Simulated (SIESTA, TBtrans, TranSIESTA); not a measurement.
# CN in line between two Fe chains (relaxed at zero bias, lead layers held): electron transport, part 6 of 6

Wanted: T(E) and the current-voltage curve of CN in line between two Fe chains (relaxed at zero bias, lead layers held). The current runs along the third cell vector; the first and last atoms are layers of the leads.

SIESTA 5.4.2, TranSIESTA 5.4.2 and TBtrans 5.4.2; PBE, numerical atomic orbitals (DZP), PseudoDojo norm-conserving files converted to PSML; Green functions with half-infinite leads (the session's first sound run).

So far. Step 13 (Transmission and current under bias, case first run …): The current is 43.4 μA for both spins, so I/V is 0.561 G0. TBtrans prints each spin apart. By hand: Landauer's sum over the window from -0.5 to 0.5 eV: T (mean of the spins) at five even points is 0.675, 0.659, 0.528, 0.468, 0.484, Simpson's rule gives a mean of 0.560, and I ≈ 77.48 µS × 0.560 × 1 V = 43.4 μA, with sharp Fermi edges.

## (15) The open system under bias, case bias reversed, bias -0.2 V

This step: PBE, numerical atomic orbitals (DZP), PseudoDojo norm-conserving files converted to PSML; open system by non-equilibrium Green functions (TranSIESTA 5.4.2).

The bias is reversed, starting again from a zero-bias density: -0.2 V.

Contents of DEV.fdf:

```
SystemLabel DEV
NumberOfAtoms 14
NumberOfSpecies 3
%block ChemicalSpeciesLabel
  1 26 Fe
  2 6 C
  3 7 N
%endblock ChemicalSpeciesLabel
LatticeConstant 1.0 Ang
%block LatticeVectors
  9.000000 0.000000 0.000000
  0.000000 9.000000 0.000000
  0.000000 0.000000 29.426300
%endblock LatticeVectors
AtomicCoordinatesFormat Ang
%block AtomicCoordinatesAndAtomicSpecies
  4.500000 4.500000 1.130000 1
  4.500000 4.500000 3.390000 1
  4.500000 4.500000 5.650000 1
  4.500000 4.500000 7.910000 1
  4.500000 4.500000 10.042651 1
  4.500000 4.500000 12.263586 1
  4.500000 4.500000 14.118292 2
  4.500000 4.500000 15.326891 3
  4.500000 4.500000 17.177407 1
  4.500000 4.500000 19.325870 1
  4.500000 4.500000 21.516300 1
  4.500000 4.500000 23.776300 1
  4.500000 4.500000 26.036300 1
  4.500000 4.500000 28.296300 1
%endblock AtomicCoordinatesAndAtomicSpecies
%block DM.InitSpin
  1 3.00
  2 3.00
  3 3.00
  4 3.00
  5 3.00
  6 3.00
  9 3.00
  10 3.00
  11 3.00
  12 3.00
  13 3.00
  14 3.00
%endblock DM.InitSpin
XC.Functional GGA
XC.Authors PBE
PAO.BasisSize DZP
PAO.EnergyShift 0.01 Ry
PAO.SplitNorm 0.15
Mesh.Cutoff 300 Ry
ElectronicTemperature 300 K
Spin polarized
MaxSCFIterations 120
SCF.MustConverge true
SCF.DM.Tolerance 0.002
SCF.H.Tolerance 0.03 eV
TS.SCF.DM.Tolerance 0.0001
TS.SCF.H.Tolerance 3.675e-04 Ry
SCF.Mixer.Method Pulay
SCF.Mixer.Weight 0.05
SCF.Mixer.History 4
WriteMullikenPop 1
%block kgrid.MonkhorstPack
  1 0 0 0.0
  0 1 0 0.0
  0 0 6 0.0
%endblock kgrid.MonkhorstPack
%block TS.Elecs
  Left
  Right
%endblock TS.Elecs
%block TS.Elec.Left
  HS ELEC.TSHS
  DM-init bulk
  chemical-potential Left
  semi-inf-direction -A3
  electrode-position 1
  bulk true
  Eta 0.0001 eV
  Out-of-core true
  tbt.Out-of-core false
%endblock TS.Elec.Left
%block TS.Elec.Right
  HS ELEC.TSHS
  DM-init bulk
  chemical-potential Right
  semi-inf-direction +A3
  electrode-position end -1
  bulk true
  Eta 0.0001 eV
  Out-of-core true
  tbt.Out-of-core false
%endblock TS.Elec.Right
%block TS.ChemPots
  Left
  Right
%endblock TS.ChemPots
%block TS.ChemPot.Left
  mu V/2
  contour.eq
    begin
      C-Left
      T-Left
    end
%endblock TS.ChemPot.Left
%block TS.Contour.C-Left
  part circle
  from -110.0 eV + V/2 to -10 kT + V/2
  points 40
  method g-legendre
%endblock TS.Contour.C-Left
%block TS.Contour.T-Left
  part tail
  from prev to inf
  points 10
  method g-fermi
%endblock TS.Contour.T-Left
%block TS.ChemPot.Right
  mu -V/2
  contour.eq
    begin
      C-Right
      T-Right
    end
%endblock TS.ChemPot.Right
%block TS.Contour.C-Right
  part circle
  from -110.0 eV - V/2 to -10 kT - V/2
  points 40
  method g-legendre
%endblock TS.Contour.C-Right
%block TS.Contour.T-Right
  part tail
  from prev to inf
  points 10
  method g-fermi
%endblock TS.Contour.T-Right
TS.Elecs.Neglect.Principal true
TS.Contours.Eq.Pole 2.5 eV
%block TS.Contours.nEq
  neq
%endblock TS.Contours.nEq
%block TS.Contour.nEq.neq
  part line
  from -|V|/2 - 5 kT to |V|/2 + 5 kT
  delta 0.02 eV
  method mid-rule
%endblock TS.Contour.nEq.neq
SaveElectrostaticPotential true
DM.UseSaveDM true
SolutionMethod transiesta
TS.Voltage -0.2 eV
TS.SCF.dQ.Converge false
TS.Contours.nEq.Eta 0.005 eV
```

Launch:

```
> OMP_NUM_THREADS=1 mpirun -n 4 siesta DEV.fdf > reverse.scf-0.2.out
```

Log:

```text
[...]
initatomlists: Number of atoms, orbitals, and projectors:     14   254   232
siesta: k-grid: Number of k-points = 4
ts: Voltage                                         =   -0.2000 Volts
Attempting to read DM, EDM from TSDE file... Succeeded...
InitMesh: MESH = 96 x 96 x 320 = 2949120
[...]
iscf     Eharris(eV)        E_KS(eV)     FreeEng(eV)     dDmax    Ef(eV) dHmax(eV)
[...]
ts-scf:   10   -52404.190419   -52404.191014   -52404.191014  0.000406 -3.006565  0.007171
ts-q:    72.583    63.386     0.541    63.386     0.564  0.739E-01  0.404E+02
[...]
ts-q:    72.583    63.386     0.541    63.386     0.564  0.741E-01  0.404E+02
ts-scf:   13   -52404.196862   -52404.196262   -52404.196262  0.000100 -3.006565  0.002781
[...]
SCF Convergence by DM+H criterion
max |DM_out - DM_in|         :     0.0000996906
max |H_out - H_in|      (eV) :     0.0027807662
     Q(TS) - Q(dev)          :     0.0740639528
SCF cycle converged after 13 iterations
Total charge                  [Q]  :    120.75636     80.31771    201.07406
Excess charge                [dQ]  :  7.40640E-02
siesta:         Total =  -41312.607499
siesta:         Fermi =      -3.006565
dhscf: Vacuum level (max, mean) =    0.340057    0.053975 eV
Job completed
```

It took 19 s on 4 MPI ranks of Intel Xeon Platinum 8488C (Sapphire Rapids), shared host; peak memory 1.2 GiB.

Electrostatic, mean over the points within 1.5 Å of the atoms' projections. The potential energy less that at 0 V, bias -0.2 V by z:

z (Å), potential energy less that at 0 V, bias -0.2 V (eV) and a bar from the least value:
```
        0     -0.100 
        1     -0.098 
        2     -0.096 #
        3     -0.094 #
        4     -0.093 #
        5     -0.092 #
        6     -0.092 #
        7     -0.096 #
        8     -0.099 
        9     -0.089 ##
       10     -0.076 ###
       11     -0.075 ####
       12     -0.080 ###
       13     -0.071 ####
       14     -0.026 ###########
       15     -0.014 #############
       16      0.019 #################
       17      0.054 #######################
       18      0.077 ##########################
       19      0.053 ######################
       20      0.081 ##########################
       21      0.105 ##############################
       22      0.103 ##############################
       23      0.096 #############################
       24      0.094 ############################
       25      0.094 ############################
       26      0.095 ############################
       27      0.096 #############################
       28      0.098 #############################
       29      0.100 #############################
```

The open region is not held to a fixed charge; it ends 0.074 electron over neutrality, which can shift levels.

## (16) Transmission and current under bias, case bias reversed, bias -0.2 V

This step: PBE, numerical atomic orbitals (DZP), PseudoDojo norm-conserving files converted to PSML; open system by non-equilibrium Green functions (TBtrans 5.4.2).

Contents of TBT.fdf:

```
TS.Voltage -0.2 eV
%block TBT.k
  1 0 0 0.0
  0 1 0 0.0
  0 0 1 0.0
%endblock TBT.k
%block TBT.Contour.line
  from -2.0125 eV to 2.0125 eV
  delta 0.025 eV
  method mid-rule
%endblock TBT.Contour.line
TBT.T.Bulk true
TBT.DOS.Gf true
TBT.T.Eig 3
TBT.Elecs.Eta 0.0001 eV
TBT.DOS.A true
TBT.Current.Orb true
%include DEV.fdf
```

Launch:

```
> OMP_NUM_THREADS=1 mpirun -n 4 tbtrans TBT.fdf > reverse.tbt-0.2.out
```

Log:

```text
[set-up: chosen lines alone; mixer, timer, moment and ruler lines and repeats of a warning are left out throughout]
                           *  WELCOME TO TBtrans  *
reinit: Reading from file TBT.fdf
reinit: System Label: DEV
tbt: Number of transport k-points = 1
tbt: Electronic temperature (reference)             =  300.0000 K
tbt: Voltage                                        =   -0.2000 Volts
tbt:           >> Electrodes <<
tbt: >> Left
tbt:   Chemical shift                               =   -0.100000 eV
tbt:   Electronic temperature                       =  300.000000 K
[...]
Left principal cell is perfect!
 Right principal cell is perfect!
Region (6): [A]-device
  [ 5 -- 10 ]
  [ 1 -- 4 ]
  [ 5 -- 7 ]
  [ 11 -- 14 ]
  [ 9 -- 10 ]
Region (2): [TRI] device region
tbt: [memory] sum of electrode and sparse: 1.046 MB
tbt: Estimated file size of DEV.TBT_UP.nc: 4.835 MB
[...]
Currents (ensure entire Fermi function window):
Left -> Right, V [V] / I [A]: -.200000     V / -.185162E-06 A
Left -> Right, V [V] / P [W]: -.200000     V / -.183972E-07 W
[...]
tbt: Estimated file size of DEV.TBT_DN.nc: 4.835 MB
[...]
Currents (ensure entire Fermi function window):
Left -> Right, V [V] / I [A]: -.200000     V / -.634521E-05 A
Left -> Right, V [V] / P [W]: -.200000     V / -.625250E-06 W
```

Elapsed: 4.2 s, on 4 MPI ranks; peak memory 0.23 GiB.

Each spin; bias -0.2 V. The transmission by energy, zero at the mean Fermi level:

```csv
energy (eV),up,down
-2.000,1.24,0.0288
-1.800,1.15,0.0269
-1.600,1.25,0.0236
-1.450,1.95,0.0206
-1.400,0.125,0.0196
-1.200,0.0861,0.0219
-1.000,0.0449,1.37
-0.800,0.0340,1.44
-0.600,0.0290,1.26
-0.400,0.0262,1.05
-0.200,0.0247,0.895
0.000,0.0239,0.814
0.200,0.0235,0.808
0.400,0.0236,0.876
0.600,0.0240,1.02
0.800,0.0247,1.23
1.000,0.0257,1.47
1.200,1.08,1.66
1.375,1.55,1.77
1.400,1.59,1.76
1.600,1.75,0.876
1.800,1.79,1.72
1.825,1.80,1.73
2.000,1.80,1.64
```

The current is -6.53 μA for both spins, so I/V is 0.421 G0. TBtrans prints each spin apart. By hand: Landauer's sum over the window from -0.1 to 0.1 eV: T (mean of the spins) at five even points is 0.434, 0.425, 0.419, 0.415, 0.413, Simpson's rule gives a mean of 0.420, and I ≈ 77.48 µS × 0.420 × -0.2 V = -6.51 μA, with sharp Fermi edges.

## (17) Transmission and current under bias, case bias reversed, bias -0.4 V

The self-consistent run for this step, of the same form as before, is left out; it ended after 14 cycles with 0.074 electron out of balance.

TBT.fdf: that of step 16 with these lines changed.

```diff
@@ -1,2 +1,2 @@
-TS.Voltage -0.2 eV
+TS.Voltage -0.4 eV
 %block TBT.k
```

Launch:

```
> OMP_NUM_THREADS=1 mpirun -n 4 tbtrans TBT.fdf > reverse.tbt-0.4.out
```

Log:

```text
[set-up: chosen lines alone; mixer, timer, moment and ruler lines and repeats of a warning are left out throughout]
                           *  WELCOME TO TBtrans  *
reinit: Reading from file TBT.fdf
reinit: System Label: DEV
tbt: Number of transport k-points = 1
tbt: Electronic temperature (reference)             =  300.0000 K
tbt: Voltage                                        =   -0.4000 Volts
tbt:           >> Electrodes <<
tbt: >> Left
tbt:   Chemical shift                               =   -0.200000 eV
tbt:   Electronic temperature                       =  300.000000 K
[...]
Left principal cell is perfect!
 Right principal cell is perfect!
Region (6): [A]-device
  [ 5 -- 10 ]
  [ 1 -- 4 ]
  [ 5 -- 7 ]
  [ 11 -- 14 ]
  [ 9 -- 10 ]
Region (2): [TRI] device region
tbt: [memory] sum of electrode and sparse: 1.046 MB
tbt: Estimated file size of DEV.TBT_UP.nc: 4.835 MB
[...]
Currents (ensure entire Fermi function window):
Left -> Right, V [V] / I [A]: -.400000     V / -.369763E-06 A
Left -> Right, V [V] / P [W]: -.400000     V / -.733115E-07 W
[...]
tbt: Estimated file size of DEV.TBT_DN.nc: 4.835 MB
[...]
Currents (ensure entire Fermi function window):
Left -> Right, V [V] / I [A]: -.400000     V / -.129464E-04 A
Left -> Right, V [V] / P [W]: -.400000     V / -.256048E-05 W
```

The job ended after 4.2 s (4 MPI ranks; peak memory 0.24 GiB).

Each spin; bias -0.4 V. The transmission by energy, zero at the mean Fermi level:

```csv
energy (eV),up,down
-2.000,1.25,0.0287
-1.800,1.21,0.0266
-1.600,1.44,0.0232
-1.550,1.96,0.0223
-1.400,0.0844,0.0192
-1.200,0.183,0.0156
-1.000,0.0468,0.0270
-0.800,0.0342,1.29
-0.600,0.0289,1.15
-0.400,0.0261,0.992
-0.200,0.0246,0.879
0.000,0.0238,0.823
0.200,0.0235,0.831
0.400,0.0236,0.906
0.600,0.0240,1.05
0.800,0.0248,1.25
1.000,0.0258,1.47
1.200,0.719,1.64
1.275,1.18,1.68
1.400,1.52,0.0372
1.600,1.72,1.34
1.800,1.78,0.0386
2.000,1.79,1.65
```

The current is -13.3 μA for both spins, so I/V is 0.430 G0. TBtrans prints each spin apart. By hand: Landauer's sum over the window from -0.2 to 0.2 eV: T (mean of the spins) at five even points is 0.452, 0.434, 0.423, 0.421, 0.427, Simpson's rule gives a mean of 0.429, and I ≈ 77.48 µS × 0.429 × -0.4 V = -13.3 μA, with sharp Fermi edges.

## (18) Self-consistent junction under bias, case bias reversed, bias -0.6 V

This step: PBE, numerical atomic orbitals (DZP), PseudoDojo norm-conserving files converted to PSML; open system by non-equilibrium Green functions (TranSIESTA 5.4.2).

The bias moves on to -0.6 V from the last converged density.

DEV.fdf: that of step 15 with these lines changed.

```diff
@@ -152,3 +152,3 @@
 SolutionMethod transiesta
-TS.Voltage -0.2 eV
+TS.Voltage -0.6 eV
 TS.SCF.dQ.Converge false
```

Launch:

```
> OMP_NUM_THREADS=1 mpirun -n 4 siesta DEV.fdf > reverse.scf-0.6.out
```

Log:

```text
[...]
initatomlists: Number of atoms, orbitals, and projectors:     14   254   232
siesta: k-grid: Number of k-points = 4
ts: Voltage                                         =   -0.6000 Volts
Attempting to read DM, EDM from TSDE file... Succeeded...
InitMesh: MESH = 96 x 96 x 320 = 2949120
[...]
iscf     Eharris(eV)        E_KS(eV)     FreeEng(eV)     dDmax    Ef(eV) dHmax(eV)
[...]
ts-scf:   12   -52404.080585   -52404.079261   -52404.079261  0.000183 -3.006565  0.003959
ts-q:    72.581    63.386     0.540    63.386     0.568  0.752E-01  0.404E+02
[...]
ts-q:    72.581    63.386     0.540    63.386     0.568  0.753E-01  0.404E+02
ts-scf:   15   -52404.079073   -52404.079602   -52404.079602  0.000051 -3.006565  0.002262
[...]
SCF Convergence by DM+H criterion
max |DM_out - DM_in|         :     0.0000512230
max |H_out - H_in|      (eV) :     0.0022617675
     Q(TS) - Q(dev)          :     0.0752568065
SCF cycle converged after 15 iterations
Total charge                  [Q]  :    120.75797     80.31729    201.07526
Excess charge                [dQ]  :  7.52568E-02
siesta:         Total =  -41312.490839
siesta:         Fermi =      -3.006565
dhscf: Vacuum level (max, mean) =    0.343328    0.053234 eV
Job completed
```

Run time: 22 s. Hardware: 4 MPI ranks; peak memory 1.2 GiB.

Electrostatic, mean over the points within 1.5 Å of the atoms' projections. The potential energy less that at 0 V, bias -0.6 V by z:

```csv
z (Å),"potential energy less that at 0 V, bias -0.6 V (eV)"
0,-0.300
1,-0.294
2,-0.288
3,-0.282
4,-0.277
5,-0.274
6,-0.275
7,-0.286
8,-0.296
9,-0.264
10,-0.226
11,-0.228
12,-0.240
13,-0.203
14,-0.0631
15,-0.0294
16,0.0717
17,0.206
18,0.230
19,0.176
20,0.245
21,0.310
22,0.307
23,0.287
24,0.280
25,0.281
26,0.284
27,0.288
28,0.294
29,0.299
```

The open region is not held to a fixed charge; it ends 0.075 electron over neutrality, which can shift levels.

## (19) Transmission and current under bias, case bias reversed, bias -0.6 V

This step: PBE, numerical atomic orbitals (DZP), PseudoDojo norm-conserving files converted to PSML; open system by non-equilibrium Green functions (TBtrans 5.4.2).

TBT.fdf: that of step 17 with these lines changed.

```diff
@@ -1,2 +1,2 @@
-TS.Voltage -0.4 eV
+TS.Voltage -0.6 eV
 %block TBT.k
```

Launch:

```
> OMP_NUM_THREADS=1 mpirun -n 4 tbtrans TBT.fdf > reverse.tbt-0.6.out
```

Log:

```text
[set-up: chosen lines alone; mixer, timer, moment and ruler lines and repeats of a warning are left out throughout]
                           *  WELCOME TO TBtrans  *
reinit: Reading from file TBT.fdf
reinit: System Label: DEV
tbt: Number of transport k-points = 1
tbt: Electronic temperature (reference)             =  300.0000 K
tbt: Voltage                                        =   -0.6000 Volts
tbt:           >> Electrodes <<
tbt: >> Left
tbt:   Chemical shift                               =   -0.300000 eV
tbt:   Electronic temperature                       =  300.000000 K
[...]
Left principal cell is perfect!
 Right principal cell is perfect!
Region (6): [A]-device
  [ 5 -- 10 ]
  [ 1 -- 4 ]
  [ 5 -- 7 ]
  [ 11 -- 14 ]
  [ 9 -- 10 ]
Region (2): [TRI] device region
tbt: [memory] sum of electrode and sparse: 1.046 MB
tbt: Estimated file size of DEV.TBT_UP.nc: 4.835 MB
[...]
Currents (ensure entire Fermi function window):
Left -> Right, V [V] / I [A]: -.600000     V / -.556551E-06 A
Left -> Right, V [V] / P [W]: -.600000     V / -.164957E-06 W
[...]
tbt: Estimated file size of DEV.TBT_DN.nc: 4.835 MB
[...]
Currents (ensure entire Fermi function window):
Left -> Right, V [V] / I [A]: -.600000     V / -.200331E-04 A
Left -> Right, V [V] / P [W]: -.600000     V / -.600435E-05 W
```

Elapsed: 4.3 s, on 4 MPI ranks; peak memory 0.24 GiB.

Each spin; bias -0.6 V. Table of transmission by energy, zero at the mean Fermi level:

```csv
energy (eV),up,down
-2.000,1.28,0.0283
-1.900,1.28,0.0274
-1.800,1.33,0.0262
-1.700,1.48,0.0246
-1.650,2.01,0.0237
-1.600,0.177,0.0228
-1.500,0.0960,0.0209
-1.400,0.0731,0.0188
-1.300,0.0619,0.0167
-1.200,0.0566,0.0144
-1.100,0.163,0.0217
-1.000,0.0529,0.0219
-0.900,0.0407,0.0207
-0.800,0.0349,1.07
-0.700,0.0314,1.06
-0.600,0.0290,1.01
-0.500,0.0273,0.980
-0.400,0.0261,0.936
-0.300,0.0252,0.898
-0.200,0.0245,0.869
-0.100,0.0240,0.850
0.000,0.0237,0.842
0.100,0.0235,0.846
0.200,0.0235,0.864
0.300,0.0235,0.897
0.400,0.0236,0.945
0.500,0.0238,1.01
0.600,0.0241,1.09
0.700,0.0245,1.18
0.800,0.0249,1.27
0.900,0.0254,1.37
1.000,0.0259,1.45
1.100,0.0266,1.53
1.175,0.0272,1.56
1.200,0.0274,1.53
1.300,0.855,0.0387
1.400,1.38,1.16
1.500,1.58,1.38
1.600,1.68,1.43
1.625,1.70,1.44
1.700,1.74,1.42
1.800,1.77,1.20
1.900,1.78,0.0420
2.000,1.79,1.55
```

The current is -20.6 μA for both spins, so I/V is 0.443 G0. TBtrans prints each spin apart. By hand: Landauer's sum over the window from -0.3 to 0.3 eV: T (mean of the spins) at five even points is 0.462, 0.441, 0.433, 0.439, 0.460, Simpson's rule gives a mean of 0.442, and I ≈ 77.48 µS × 0.442 × -0.6 V = -20.6 μA, with sharp Fermi edges.

## (20) The series together

The runs compared:

```csv
bias (V),"current (A, both spins)"
-0.6,-2.06e-5
-0.4,-1.33e-5
-0.2,-6.53e-6
0.2,6.62e-6
0.4,1.39e-5
0.6,2.22e-5
0.8,3.23e-5
1,4.34e-5
```

The runs together, line up. Table of transmission, up by energy, zero at the mean Fermi level:

```csv
energy (eV),-0.6,-0.4,0.2,0.4,0.8,1
-2.000,1.28,1.25,1.28,1.32,1.44,1.52
-1.800,1.33,1.21,1.15,1.21,1.46,0.475
-1.650,2.01,1.34,1.19,1.32,0.198,0.160
-1.600,0.177,1.44,1.24,1.39,0.146,0.133
-1.550,0.120,1.96,1.33,1.94,0.118,0.114
-1.450,0.0822,0.103,1.79,0.105,0.0871,0.0890
-1.400,0.0731,0.0844,0.110,0.0847,0.0777,0.0801
-1.200,0.0566,0.183,0.0994,8.3e-4,0.0555,0.0580
-1.000,0.0529,0.0468,0.0473,0.0522,0.00529,0.0464
-0.800,0.0349,0.0342,0.0353,0.0368,0.0434,0.0527
-0.600,0.0290,0.0289,0.0299,0.0306,0.0331,0.0353
-0.400,0.0261,0.0261,0.0269,0.0274,0.0288,0.0299
-0.200,0.0245,0.0246,0.0252,0.0255,0.0264,0.0272
0.000,0.0237,0.0238,0.0242,0.0245,0.0251,0.0257
0.200,0.0235,0.0235,0.0238,0.0240,0.0245,0.0249
0.400,0.0236,0.0236,0.0238,0.0239,0.0243,0.0247
0.600,0.0241,0.0240,0.0240,0.0241,0.0244,0.0247
0.800,0.0249,0.0248,0.0246,0.0246,0.0248,0.0251
1.000,0.0259,0.0258,0.0254,0.0253,0.0254,0.0256
1.200,0.0274,0.719,1.09,0.751,0.0261,0.0262
1.400,1.38,1.52,1.64,1.64,1.26,0.0271
1.600,1.68,1.72,1.79,1.82,1.89,1.92
1.800,1.77,1.78,1.82,1.84,1.89,1.94
2.000,1.79,1.79,1.82,1.83,1.86,1.89
```

## (21) Current against voltage, case bias reversed

This step: PBE, numerical atomic orbitals (DZP), PseudoDojo norm-conserving files converted to PSML; open system by non-equilibrium Green functions (SIESTA post-processed).

Current through one cell, both spins against bias:

```csv
bias (V),self-consistent (μA),from the zero-bias transmission (μA)
0.000,0,0
-0.200,-6.53,-6.53
-0.400,-13.3,-13.2
-0.600,-20.6,-20.3
```

## (22) Outcome

```yaml
conductance_first_run: 0.420 G₀
largest_force_component_left_on_a_free_atom_in_the_relaxation_shown_at_its_settings: 0.0372 eV/Å
current_at_1_v_first_run: 43.4 μA
current_at_minus_0p6_v_bias_reversed: -20.6 μA
```

The junction conducts 0.420 G0 at zero bias and carries 43.4 μA at 1 V. At ±0.6 V the two polarities differ by a factor of 1.08. The junction passes 17 % of what the lead's channels allow. Its spin polarisation (up − down)/(up + down) at the Fermi level is -94 %, and it runs from -94 to -94 % within 0.08 eV. At 1 V the self-consistent current is 1.2 times what the zero-bias transmission gives. The leads are evenly spaced chains of single atoms, an idealisation: real ones can dimerise or buckle. Of the session's 25 records, 6 are not shown: repeated electrode runs and relaxations, cycles of the same form as earlier ones, some side tests of settings, or summaries that rest on unsound runs.

[Logs are printed without paths, hosts, clocks, repeated set-up lines and the standing remarks that a program may print on its own settings, such as how far it seeks lower states.]

[Hosts, paths, dates, database ids (printed as entryN), source tags and the programs' standing remarks are cut or masked in the printed files.]

[The hand estimate by Mott's formula is printed only where it lies within 25 % of the full integral.]
